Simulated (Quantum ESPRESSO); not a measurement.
# Core-hole calculation of the Ti K edge in TiO2 (Rutile, P4_2/mnm), part 2 of 4

What does one-electron theory with a core hole give for the Ti K edge of TiO2 (Rutile, P4_2/mnm)?

Quantum ESPRESSO 7.5; X-ray absorption near-edge structure, plane-wave PAW PBE, one-electron final states by a Lanczos continued fraction.

So far. Step 2 (The field without a hole): The mesh shows a gap of 1.80 eV, so the hole is first treated in a charged cell, without the excited electron. Step 3 (Spectrum without a core hole, Ti atom 1): Main maxima below 30 eV (height): 1.2 eV (0.27), 4.0 eV (0.28), 16.4 eV (3.04), 17.6 eV (2.87), 19.8 eV (2.80), 21.7 eV (4.14), 24.5 eV (3.28) and 27.8 eV (1.59). A K edge sees empty p states.

**6. The atom with a core hole**

Level of this step: all-electron atom with a core hole and its PAW potential, PBE, scalar-relativistic (Quantum ESPRESSO).

The frozen core must hold the hole, so the absorber gets a data set of its own.

Input file Ti.pbe-nx-kjpaw-1sch.ld1.in:

```
&input
   title='Ti', zed=22., rel=1, iswitch=3, dft='PBE',
   config='1s1 2s2 2p6 3s2 3p6 4s2 4p0 3d3'
/
&inputp
   file_pseudopw='Ti.pbe-nx-kjpaw-1sch.UPF', author='',
   lpaw=.true.,
   pseudotype=3,
   lloc=-1,
   rcloc=2.55,
   which_augfun='PSQ',
   rmatch_augfun_nc=.true.,
   nlcc=.true.,
   new_core_ps=.true.,
   rcore=1.3,
   tm=.true.,
   zval=5,
   lgipaw_reconstruction=.true., use_paw_as_gipaw=.true.
/
6
4S  1  0  2.00  0.00  2.00  2.75  0.0
4S  1  0  0.00  3.00  2.00  2.75  0.0
4P  2  1  0.00  0.00  2.00  2.75  0.0
4P  2  1  0.00  3.00  2.00  2.75  0.0
3D  3  2  3.00  0.00  1.20  2.30  0.0
3D  3  2  0.00  0.30  1.20  2.30  0.0
```

Command:

```bash
$ ld1.x < Ti.pbe-nx-kjpaw-1sch.ld1.in > Ti.pbe-nx-kjpaw-1sch.ld1.out
```

Output:

```text
     [... banner and references ...]
PAW data will be used for GIPAW calculation
     --------------------------- All-electron run ----------------------------

     Ti
     scalar relativistic calculation

     atomic number is 22.00
     dft =PBE   lsd =0 sic =0 latt =0  beta=0.20 tr2=1.0E-14
     Exchange-correlation= PBE
                           (   1   4   3   4   0   0   0)
     mesh =1177 r(mesh) = 100.37945 a.u. xmin = -7.00 dx = 0.01250
     1 Ry =  13.60569312 eV, c = 137.03599908

     n l     nl                  e(Ry)          e(Ha)          e(eV)
     1 0     1S 1( 1.00)      -375.7221      -187.8610     -5111.9593
     2 0     2S 1( 2.00)       -43.0556       -21.5278      -585.8009
     2 1     2P 1( 6.00)       -36.9372       -18.4686      -502.5565
[...]
final scf error:  4.8E-15 reached in  35 iterations

     Etot =   -1340.706333 Ry,    -670.353166 Ha,  -18241.238933 eV

     Ekin =    1349.912924 Ry,     674.956462 Ha,   18366.500990 eV
     Encl =   -3266.198053 Ry,   -1633.099027 Ha,  -44438.888392 eV
     Eh   =     647.280309 Ry,     323.640155 Ha,    8806.697254 eV
     Exc  =     -71.701513 Ry,     -35.850757 Ha,    -975.548785 eV

     normalization and overlap integrals

     s(1S/1S) =  1.000000  <r> =   0.0686  <r2> =    0.0063  r(max) =   0.0449
     s(1S/2S) = -0.002299
     s(1S/3S) = -0.000832
     s(1S/4S) = -0.000220
     s(2S/2S) =  1.000000  <r> =   0.3138  <r2> =    0.1163  r(max) =   0.2616
[...]
s(2P/2P) =  1.000000  <r> =   0.2751  <r2> =    0.0931  r(max) =   0.2089
     s(2P/3P) = -0.000379
     s(2P/4P) = -0.000072
     s(3S/3S) =  1.000000  <r> =   0.9632  <r2> =    1.0705  r(max) =   0.8365
[...]
Ekin =    1349.912924 Ry,     674.956462 Ha,   18366.500990 eV
     Encl =   -3266.198053 Ry,   -1633.099027 Ha,  -44438.888392 eV
     Eh   =     647.280309 Ry,     323.640155 Ha,    8806.697254 eV
     Exc  =     -71.701513 Ry,     -35.850757 Ha,    -975.548785 eV

     normalization and overlap integrals

[...]
s(2S/4S) = -0.000123
     s(2P/2P) =  1.000000  <r> =   0.2751  <r2> =    0.0931  r(max) =   0.2089
     s(2P/3P) = -0.000379
     s(2P/4P) = -0.000072
     s(3S/3S) =  1.000000  <r> =   0.9632  <r2> =    1.0705  r(max) =   0.8365
     s(3S/4S) = -0.000069
     s(3P/3P) =  1.000000  <r> =   1.0180  <r2> =    1.2219  r(max) =   0.8470
     s(3P/4P) = -0.000042
     s(4S/4S) =  1.000000  <r> =   3.4031  <r2> =   13.3946  r(max) =   2.8122
     s(4P/4P) =  1.000000  <r> =   4.7044  <r2> =   26.2442  r(max) =   3.6563
     s(3D/3D) =  1.000000  <r> =   1.4284  <r2> =    2.7650  r(max) =   0.8904

     ------------------------ End of All-electron run ------------------------

     ---------------------- Testing the pseudopotential ----------------------

     Ti
     scalar relativistic calculation

     atomic number is 22.00   valence charge is  5.00
     dft = SLA  PW   PBX  PBC   lsd =0 sic =0 latt =0  beta=0.20 tr2=1.0E-14
     mesh =1177 r(mesh) = 100.37945 xmin = -7.00 dx = 0.01250

     n l     nl             e AE (Ry)        e PS (Ry)    De AE-PS (Ry)
[...]
2 1     4P   1( 0.00)       -0.10976       -0.10976       -0.00000
     3 2     3D   1( 3.00)       -0.40190       -0.40190        0.00000

     eps = 1.5E-18  iter =  4

     Etot =   -1340.706333 Ry,    -670.353166 Ha,  -18241.238933 eV
     Etotps =   -78.518307 Ry,     -39.259153 Ha,   -1068.295984 eV

     Ekin =      30.998819 Ry,      15.499410 Ha,     421.760424 eV
     Encl =     -48.839512 Ry,     -24.419756 Ha,    -664.495414 eV
     Ehrt =      11.023898 Ry,       5.511949 Ha,     149.987771 eV
     Ecxc =     -71.701512 Ry,     -35.850756 Ha,    -975.548765 eV
     (Ecc =     -16.712105 Ry,      -8.356053 Ha,    -227.379776 eV)

     ---------------------- End of pseudopotential test ----------------------
```

Wall time 0.99 s (1 MPI rank of Intel Xeon Platinum 8488C (Sapphire Rapids), shared host); peak memory 0.13 GiB.

Removing the core electron and adding it to the valence shell costs the free atom 4985.5 eV.

**7. Supercell with FCH, Ti atom 1**

The holes are 5.5 Å apart. The excited electron is left out and a uniform background balances the charge.

Input file scf.in:

```
&control
   calculation='scf', prefix='x', pseudo_dir='../pp', outdir='tmp', tprnfor=.true.
/
&system
   ibrav=0, nat=12, ntyp=3, nbnd=36
   ecutwfc=47, ecutrho=360
   occupations='fixed'
   tot_charge=1
/
&electrons
   conv_thr=1.2e-07, electron_maxstep=120
   mixing_beta=0.5
/
ATOMIC_SPECIES
Tih 1.0 Ti.pbe-nx-kjpaw-1sch.UPF
Ti 1.0 Ti.pbe-nx-kjpaw.UPF
O 1.0 O.pbe-n-kjpaw.UPF
CELL_PARAMETERS angstrom
  4.59220000 0.00000000 2.95740000
  0.00000000 4.59220000 2.95740000
  -4.59220000 0.00000000 2.95740000
ATOMIC_POSITIONS crystal
Tih  0.25000000 0.50000000 0.75000000
Ti   0.75000000 0.50000000 0.25000000
Ti   0.00000000 0.00000000 0.00000000
Ti   0.50000000 0.00000000 0.50000000
O    0.55496000 0.19504000 0.75000000
O    0.05496000 0.19504000 0.25000000
O    0.00000000 0.69504000 0.30496000
O    0.50000000 0.69504000 0.80496000
O    0.94504000 0.80496000 0.75000000
O    0.44504000 0.80496000 0.25000000
O    0.00000000 0.30496000 0.69504000
O    0.50000000 0.30496000 0.19504000
K_POINTS automatic
4 4 4 0 0 0
```

Command:

```bash
$ OMP_NUM_THREADS=1 mpirun --oversubscribe --bind-to none -np 8 pw.x -nk 8 -in scf.in > scf.out
```

Output:

```text
     [... banner and references ...]
[banner, memory and clock lines left out]
using ibrav=0 with symmetry is DISCOURAGED, use correct ibrav instead

     G-vector sticks info

     bravais-lattice index     =            0
     lattice parameter (alat)  =      10.3219  a.u.
     unit-cell volume          =     841.7406 (a.u.)^3
     number of atoms/cell      =           12
     number of atomic types    =            3
     number of electrons       =        64.00
     number of Kohn-Sham states=           36
     kinetic-energy cutoff     =      47.0000  Ry
     charge density cutoff     =     360.0000  Ry
     scf convergence threshold =      1.2E-07
     mixing beta               =       0.5000
     number of iterations used =            8  plain     mixing
     Exchange-correlation= SLA  PW   PBX  PBC
                           (   1   4   3   4   0   0   0)

     celldm(1)=  10.321869  celldm(2)=   0.000000  celldm(3)=   0.000000
     celldm(4)=   0.000000  celldm(5)=   0.000000  celldm(6)=   0.000000

     crystal axes: (cart. coord. in units of alat)
               a(1) = (   0.840739   0.000000   0.541440 )
               a(2) = (   0.000000   0.840739   0.541440 )
               a(3) = (  -0.840739   0.000000   0.541440 )

     reciprocal axes: (cart. coord. in units 2 pi/alat)
               b(1) = (  0.594715 -0.594715  0.923463 )
               b(2) = (  0.000000  1.189429 -0.000000 )
               b(3) = ( -0.594715 -0.594715  0.923463 )

     PseudoPot. #1 for Ti:     Pseudo is Projector augmented-wave + core cor, Zval =  5.0

     PseudoPot. #2 for Ti:     Pseudo is Projector augmented-wave + core cor, Zval =  4.0

     ../pp/O.pbe-n-kjpaw.UPF
[...]
Davidson diagonalization with overlap
     ethr =  2.94E-09,  avg # of iterations =  2.3

     total energy              =    -676.99887090 Ry
     estimated scf accuracy    <       0.00000045 Ry

     iteration # 23     ecut=    47.00 Ry     beta= 0.50
     Davidson diagonalization with overlap
     ethr =  7.09E-10,  avg # of iterations =  7.0

     End of self-consistent calculation

          k = 0.0000 0.0000 0.0000 (  4569 PWs)   bands (ev):

   -12.1821 -10.9987 -10.9825 -10.9004 -10.8181 -10.5559 -10.5459 -10.2313
     0.2465   0.6487   1.2562   1.3721   1.3768   1.4695   1.4710   1.8842
     2.3677   2.3824   2.5763   3.1245   3.2734   3.5616   3.6112   4.0738
     4.7558   4.7944   5.3458   5.4091   5.4370   5.7045   5.7124   6.0276
     6.5620   6.8642   6.9951   7.8455

     [... bands of 17 further k-points ...]

     highest occupied, lowest unoccupied level (ev):     6.0276    6.5201

!    total energy              =    -676.99887109 Ry
     total all-electron energy =     -7670.059056 Ry
     estimated scf accuracy    <       0.00000003 Ry

     The total energy is the sum of the following terms:
     one-electron contribution =     -51.69341063 Ry
     hartree contribution      =      72.97916060 Ry
     xc contribution           =    -142.73207296 Ry
     ewald contribution        =    -237.93274962 Ry
     one-center paw contrib.   =    -317.61979848 Ry

     convergence has been achieved in  23 iterations

     Forces acting on atoms (cartesian axes, Ry/au):

     atom    1 type  1   force =     0.00000000   -0.00000000   -0.00000000
     atom    2 type  2   force =     0.00000000    0.00000000    0.00000000
     atom    3 type  2   force =    -0.00000000    0.00000000    0.02879086
[...]
atom   11 type  3   force =     0.01882160    0.01882160    0.05196099
     atom   12 type  3   force =     0.01882160    0.01882160   -0.05196099

     Total force =     0.147973     Total SCF correction =     0.000320

     XML data file, charge density, pseudopotentials, collected wavefunctions
```

Elapsed: 49 s, on 8 MPI ranks; peak memory 0.16 GiB.

Energy with the hole: -104356.470 eV, cores included.

(Continued in part 3 of 4.)

[Banner, clock and machine lines of the logs are left out without a mark of their own.]

[Logs are printed without paths, hosts, clocks, repeated set-up lines and the standing remarks that a program may print on its own settings, such as how far it seeks lower states.]

[Hosts, paths, dates, database ids (printed as entryN), source tags and the programs' standing remarks are cut or masked in the printed files.]

[Lists of maxima count a maximum above −3 eV only where it reaches 4 % of the highest in the window and stands out from its surroundings by 2 % of it (1.5 % where it reaches 55 %); shoulders and weaker maxima are passed over, and of the rest the first, up to two pre-edge ones and the few strongest are named.]
